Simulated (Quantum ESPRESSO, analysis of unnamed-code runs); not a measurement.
# C (Fd-3m):N_C, the line between charges +1/0 (Quantum ESPRESSO), part 2 of 2

How strongly does a change of charge (+1/0) at N_C couple to the lattice of C (Fd-3m)? Model: a cell of 32 host atoms with 1 C taken out and 1 N put in.

Quantum ESPRESSO 7.5; Quantum ESPRESSO plane-wave DFT, LDA, GBRV 1.5 LDA potentials; two charge states of a defect supercell and the line between their minima.

So far: The starting structure; Relaxation at charge +1.

## (3) Relaxation at charge 0

Level of this step: Quantum ESPRESSO plane-wave DFT, LDA, GBRV 1.5 LDA potentials; relaxation of all atoms of a defect supercell at fixed charge in a uniform background (Quantum ESPRESSO).

The state with one electron more starts from the ideal cell with other random displacements.

pw.in

```
&CONTROL
  calculation = 'relax'
  prefix = 'pwscf'
  outdir = './tmp'
  pseudo_dir = './pseudo'
  tprnfor = .true.
  disk_io = 'low'
  nstep = 90
  forc_conv_thr = 0.00047
  etot_conv_thr = 0.0001
/
&SYSTEM
  ibrav = 0
  nat = 32
  ntyp = 2
  ecutwfc = 45
  ecutrho = 360
  nbnd = 73
  occupations = 'smearing'
  smearing = 'fd'
  degauss = 0.00073499
  nspin = 2
  starting_magnetization(1) = 0.125
  starting_magnetization(2) = 0.1
  tot_magnetization = 1
  nosym = .true.
/
&ELECTRONS
  conv_thr = 3d-08
  electron_maxstep = 100
  mixing_beta = 0.3
/
&IONS
  ion_dynamics = 'bfgs'
/
ATOMIC_SPECIES
C     12.0110 c_lda_v1.2.uspp.F.UPF
N     14.0070 n_lda_v1.2.uspp.F.UPF
CELL_PARAMETERS angstrom
  -3.5320762586    3.5320762586    3.5320762586
   3.5320762586   -3.5320762586    3.5320762586
   3.5320762586    3.5320762586   -3.5320762586
ATOMIC_POSITIONS crystal
C     -0.0028485881   -0.0063258063   -0.0020049394
C     -0.0025574288    0.2437672852    0.7450316634
[... 3 atom lines left out ...]
C      0.2476369625    0.2509358369    0.4989090662
C      0.2483126521    0.5006266695    0.2478358385
[... 2 atom lines left out ...]
C      0.4983680257    0.2465284445    0.2433555644
[... 10 atom lines left out ...]
C      0.2517989666    0.0005849595    0.4953594845
N      0.2484780182    0.2492909831    0.2463364459
[... 9 atom lines left out ...]
C      0.7490817608    0.7508195432    0.2458688460
K_POINTS gamma
```

Run with:

```console
OMP_NUM_THREADS=1 mpirun -n 4 pw.x -in pw.in > pw.out
```

Log:

```text
[shortened: banners, details of potentials and solvers, and blank lines are left out]
[banner, memory and clock lines left out]
     gamma-point specific algorithms are used
     bravais-lattice index     =            0
     lattice parameter (alat)  =      11.5608  a.u.
     unit-cell volume          =    1189.4517 (a.u.)^3
     number of atoms/cell      =           32
     number of atomic types    =            2
     number of electrons       =       129.00 (up:  65.00, down:  64.00)
     number of Kohn-Sham states=           73
     kinetic-energy cutoff     =      45.0000  Ry
     charge density cutoff     =     360.0000  Ry
     scf convergence threshold =      3.0E-08
     mixing beta               =       0.3000
     number of iterations used =            8  plain     mixing
     energy convergence thresh.=      1.0E-04
     force convergence thresh. =      4.7E-04
     Exchange-correlation= SLA  PZ   NOGX NOGC
                           (   1   1   0   0   0   0   0)
     nstep                     =           90
     crystal axes: (cart. coord. in units of alat)
               a(1) = (  -0.577350   0.577350   0.577350 )
               a(2) = (   0.577350  -0.577350   0.577350 )
               a(3) = (   0.577350   0.577350  -0.577350 )
     PseudoPot. # 1 for C  read from file:
     c_lda_v1.2.uspp.F.UPF
     Pseudo is Ultrasoft + core correction, Zval =  4.0
     PseudoPot. # 2 for N  read from file:
     n_lda_v1.2.uspp.F.UPF
     Pseudo is Ultrasoft + core correction, Zval =  5.0
     atomic species   valence    mass     pseudopotential
     C                 4.00    12.01100     C ( 1.00)
[...]
k = 0.0000 0.0000 0.0000 (  3026 PWs)   bands (ev):
[...]
the spin up/dw Fermi energies are    17.3897   15.6667 ev
!    total energy              =    -376.90407711 Ry
[...]
convergence has been achieved in   7 iterations
     Forces acting on atoms (cartesian axes, Ry/au):
[...]
Total force =     0.002908     Total SCF correction =     0.000016
[...]
number of scf cycles    =   6
     number of bfgs steps    =   5
     energy             old  =    -376.9040445537 Ry
     energy             new  =    -376.9040771058 Ry
     CASE: energy            _new < energy            _old
     new trust radius        =       0.0012204967 bohr
[...]
ATOMIC_POSITIONS (crystal)
[...]
Self-consistent Calculation
[...]
k = 0.0000 0.0000 0.0000 (  3026 PWs)   bands (ev):
    -8.3564  -5.3703  -3.7597  -3.7592  -3.7588  -3.5105  -3.5097  -3.5091
[...]
k = 0.0000 0.0000 0.0000 (  3026 PWs)   bands (ev):
    -8.2864  -5.2252  -3.6914  -3.6907  -3.6901  -3.4708  -3.4705  -3.4698
[...]
the spin up/dw Fermi energies are    17.3877   15.6647 ev
!    total energy              =    -376.90408442 Ry
[...]
convergence has been achieved in   6 iterations
     Forces acting on atoms (cartesian axes, Ry/au):
     atom    1 type  1   force =     0.00030420    0.00014489    0.00014837
[...]
Total force =     0.001540     Total SCF correction =     0.000022
[...]
bfgs converged in   7 scf cycles and   6 bfgs steps
[...]
End of BFGS Geometry Optimization
     Final energy             =    -376.9040844168 Ry
[...]
ATOMIC_POSITIONS (crystal)
C               -0.0113247828       -0.0112938348       -0.0122543994
[key lines of the parts left out:]
total magnetization       =     1.00 Bohr mag/cell
```

Hardware: 4 MPI ranks of Arm Neoverse V1, shared host.

The steps of the relaxation:

```csv
step,energy less that of the first step (eV)
0,0.0000
1,-0.4457
2,-0.5250
3,-0.5405
4,-0.5434
5,-0.5439
6,-0.5440
```

The atoms that moved most (Å):

```csv
atom,dx,dy,dz,length
C10,-0.013,0.050,0.034,0.062
C6,0.023,0.046,-0.033,0.061
C7,0.034,-0.028,0.036,0.057
C1,-0.024,-0.049,-0.011,0.055
C3,-0.010,-0.042,0.011,0.045
C11,0.023,-0.022,0.025,0.041
C21,0.017,0.008,-0.024,0.031
C23,-0.025,0.014,0.007,0.029
```

Final coordinates:

```
CELL_PARAMETERS angstrom
-3.53208 3.53208 3.53208
3.53208 -3.53208 3.53208
3.53208 3.53208 -3.53208
ATOMIC_POSITIONS crystal
C 0.98868 0.98871 0.98775
C 0.00038 0.24952 0.74845
C 0.99856 0.49873 0.49770
C 0.00031 0.74949 0.24849
C 0.24947 0.00048 0.74843
C 0.24947 0.24955 0.50870
C 0.24946 0.51052 0.24862
C 0.24948 0.74950 0.99935
C 0.49868 0.99870 0.49770
C 0.51024 0.24950 0.24856
C 0.49848 0.49863 0.99746
C 0.50042 0.74968 0.74856
C 0.74943 0.00041 0.24851
C 0.74944 0.24959 0.99943
C 0.74953 0.50045 0.74858
C 0.74948 0.74954 0.49935
C 0.99903 0.99907 0.74793
C 0.99938 0.24955 0.49888
C 0.99937 0.50008 0.24860
C 0.99901 0.74895 0.99803
C 0.24948 0.99949 0.49888
N 0.24947 0.24948 0.24864
C 0.24943 0.49995 0.99841
C 0.24951 0.74961 0.74853
C 0.49998 0.99944 0.24852
C 0.49985 0.24955 0.99837
C 0.49953 0.49964 0.74891
C 0.49960 0.75019 0.49865
C 0.74892 0.99912 0.99809
C 0.74950 0.24956 0.74854
C 0.75002 0.49961 0.49863
C 0.74942 0.74949 0.24843
```

Levels next to the filling edge at the end (bands from 1, the run's own zero):

```csv
spin,band,energy (eV),filled by count
up,61,10.673,yes
up,62,13.511,yes
up,63,13.513,yes
up,64,13.515,yes
up,65,16.827,yes
up,66,18.271,no
up,67,18.274,no
up,68,18.283,no
up,69,18.568,no
up,70,18.568,no
down,60,10.708,yes
down,61,10.708,yes
down,62,13.550,yes
down,63,13.552,yes
down,64,13.554,yes
down,65,17.029,no
down,66,18.330,no
down,67,18.332,no
down,68,18.339,no
down,69,18.604,no
```

First to last step the energy falls by 0.544 eV; the largest move, 0.06 Å, is that of C10 and 1 other atom alike.

## (4) Single points along the line

The straight line between the two minima reduces the change of structure to one coordinate; points past both ends test how harmonic the wells are.

R(λ) = R₀ + λ (R₁ − R₀), centre of mass held: λ = 0 is the minimum of charge 0, λ = 1 that of charge +1. One of the runs, charge +1 at λ = 0:

pw.in

```
&CONTROL
  calculation = 'scf'
  prefix = 'pwscf'
  outdir = './tmp'
  pseudo_dir = './pseudo'
  tprnfor = .true.
  disk_io = 'low'
/
&SYSTEM
  ibrav = 0
  nat = 32
  ntyp = 2
  ecutwfc = 45
  ecutrho = 360
  nbnd = 72
  occupations = 'smearing'
  smearing = 'fd'
  degauss = 0.00073499
  tot_charge = 1
  nosym = .true.
/
&ELECTRONS
  conv_thr = 3d-08
  electron_maxstep = 100
  mixing_beta = 0.5
  startingpot = 'file'
  startingwfc = 'file'
/
ATOMIC_SPECIES
C     12.0110 c_lda_v1.2.uspp.F.UPF
N     14.0070 n_lda_v1.2.uspp.F.UPF
CELL_PARAMETERS angstrom
  -3.5320762586    3.5320762586    3.5320762586
   3.5320762586   -3.5320762586    3.5320762586
   3.5320762586    3.5320762586   -3.5320762586
ATOMIC_POSITIONS crystal
C     -0.0113247828   -0.0112938348   -0.0122543994
C      0.0003756578    0.2495228824    0.7484532251
[... 3 atom lines left out ...]
C      0.2494725716    0.2495504717    0.5087031862
C      0.2494639814    0.5105191514    0.2486225740
[... 2 atom lines left out ...]
C      0.5102375397    0.2495012405    0.2485603682
[... 11 atom lines left out ...]
N      0.2494716200    0.2494848845    0.2486406866
[... 4 atom lines left out ...]
C      0.4995295486    0.4996396212    0.7489105564
[... 4 atom lines left out ...]
C      0.7494221697    0.7494860068    0.2484259289
K_POINTS gamma
```

Log:

```text
[shortened: banners, details of potentials and solvers, and blank lines are left out]
[banner, memory and clock lines left out]
     gamma-point specific algorithms are used
     bravais-lattice index     =            0
     lattice parameter (alat)  =      11.5608  a.u.
     unit-cell volume          =    1189.4517 (a.u.)^3
     number of atoms/cell      =           32
     number of atomic types    =            2
     number of electrons       =       128.00
     number of Kohn-Sham states=           72
     kinetic-energy cutoff     =      45.0000  Ry
     charge density cutoff     =     360.0000  Ry
     scf convergence threshold =      3.0E-08
     mixing beta               =       0.5000
     number of iterations used =            8  plain     mixing
     Exchange-correlation= SLA  PZ   NOGX NOGC
                           (   1   1   0   0   0   0   0)
     crystal axes: (cart. coord. in units of alat)
               a(1) = (  -0.577350   0.577350   0.577350 )
[...]
The initial density is read from file :
     ./tmp/pwscf.save/charge-density
     Self-consistent Calculation
     iteration #  1     ecut=    45.00 Ry     beta= 0.50
     total energy              =    -377.76374806 Ry
     estimated scf accuracy    <       1.05128877 Ry
     iteration #  2     ecut=    45.00 Ry     beta= 0.50
[...]
total energy              =    -378.13995008 Ry
     estimated scf accuracy    <       0.00000098 Ry
     iteration #  9     ecut=    45.00 Ry     beta= 0.50
[...]
k = 0.0000 0.0000 0.0000 (  3026 PWs)   bands (ev):
    -8.3706  -5.5380  -3.7723  -3.7710  -3.7667  -3.4496  -3.4491  -3.4486
[...]
the Fermi energy is    15.5811 ev
!    total energy              =    -378.13995020 Ry
     estimated scf accuracy    <       0.00000002 Ry
[...]
convergence has been achieved in   9 iterations
     Forces acting on atoms (cartesian axes, Ry/au):
     atom    1 type  1   force =     0.04799764    0.04761058    0.04838522
[...]
Total force =     0.189396     Total SCF correction =     0.000187
```

Energies over each state's relaxed minimum (eV):

```csv
λ,Q (amu½ Å),charge +1,charge 0
-0.4,-0.170,0.5310,0.0391
0,0.000,0.2758,0.0000
0.5,0.212,0.0707,0.0604
1,0.424,0.0000,0.2472
1.4,0.594,0.0472,0.4925
```

## (5) Configuration-coordinate diagram

Each curve is fitted by a parabola E = ½ Ω² Q² through its minimum; S = relaxation energy / ħΩ.

ΔQ = 0.424 amu½ Å, ΔR = 0.122 Å, modal mass 12.0 amu.

```csv
state,ħΩ (meV),relaxation energy (eV),S,largest miss (meV)
charge +1,112.4,0.276,2.45,3.7
charge 0,107.8,0.247,2.29,3.1
```

## (6) Summary of results

```yaml
delta_q: 0.42 amu½ Å
relaxation_energy_of_charge_plus_1: 0.28 eV
relaxation_energy_of_charge_0: 0.25 eV
huang_rhys_factor_of_charge_0: 2.3
```

In words: The change of charge moves the atoms by ΔQ = 0.42 amu½ Å, and the cell's lattice takes up 0.28 eV (charge +1) and 0.25 eV (charge 0). From the minimum of charge 0 to that of charge +1 the largest moves are about 0.06 Å, by 4 C atoms, 1.6 Å from the defect's centre. These are differences at fixed charge from uncorrected cell energies; ions beyond the cell can't answer, so in an ionic host they are too small. No level is placed here, since that needs the host's edges and a correction. Limits: one start from small random displacements, which can miss a deeper distorted minimum; one cell of 32 atoms at the zone centre, images 6.1 Å apart; that one point can miss the host's band edges, so a level near an edge may be bound by the sampling alone; LDA makes the gap too small and tends to spread out bound carriers.

[Logs are printed without paths, hosts, clocks, repeated set-up lines and the standing remarks that a program may print on its own settings, such as how far it seeks lower states.]

[Hosts, paths, dates, database ids (printed as entryN), source tags and the programs' standing remarks are cut or masked in the printed files.]
